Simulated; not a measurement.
Entries from a set of simulations; values are calculated unless marked as measured.

ReWSe2S2: relaxing a made-up structure. It takes space group P3m1 (No. 156, trigonal). The conventional cell has a = 3.191 Å, b = 3.191 Å, c = 23.292 Å, α = 90.00°, β = 90.00°, γ = 120.00°. Nearest to Re lie 6 Se at 2.55 Å. Nearest to W lie 6 S at 2.42 Å. Nearest to Se lie 3 Re at 2.55 Å. Se has 3 Re at 2.55 Å nearest. S has 3 W at 2.42 Å nearest. Nearest to S lie 3 W at 2.42 Å. Farther neighbours and most contacts between anions are not listed. The calculation used DFT, PBE, plane-wave PAW, files of the set soft_1, scalar-relativistic, no spin, cell and ions relaxed at zero pressure; PAW set soft_1 (and 1 further level or step), with cutoff 420 eV, 9×9×2 k-mesh, Fermi-Dirac occupations, smearing width 0.05 eV, PAW set soft 1 in one of its runs. The space group, relaxed is P3m1. The conventional cell is a = 3.191, b = 3.191, c = 23.292 Å; α = 90.0°, β = 90.0°, γ = 120.0° and the volume per atom is 34.22 Å³ (guess 38.13). It took 2 runs, 57 s in all on 4 threads of Arm Neoverse V2, shared host (the runs of this entry). ReWSe2S2 relaxes to P3m1 with a = 3.191, b = 3.191 and c = 23.292 Å. The guessed volume was 11 % too large. This run has no spin polarisation although its electron count is odd. Values taken over the cell's volume include its vacuum. Bands cross the Fermi level, so it is a metal or semimetal at this level. The electron count is odd, which forces that without spin polarisation or a larger cell. Spin-orbit coupling is left out, which can matter for elements this heavy. The runs have no spin, and magnetism wasn't tested.

[Hosts, paths, dates, database ids (printed as entryN), source tags and the programs' standing remarks are cut or masked in the printed files.]
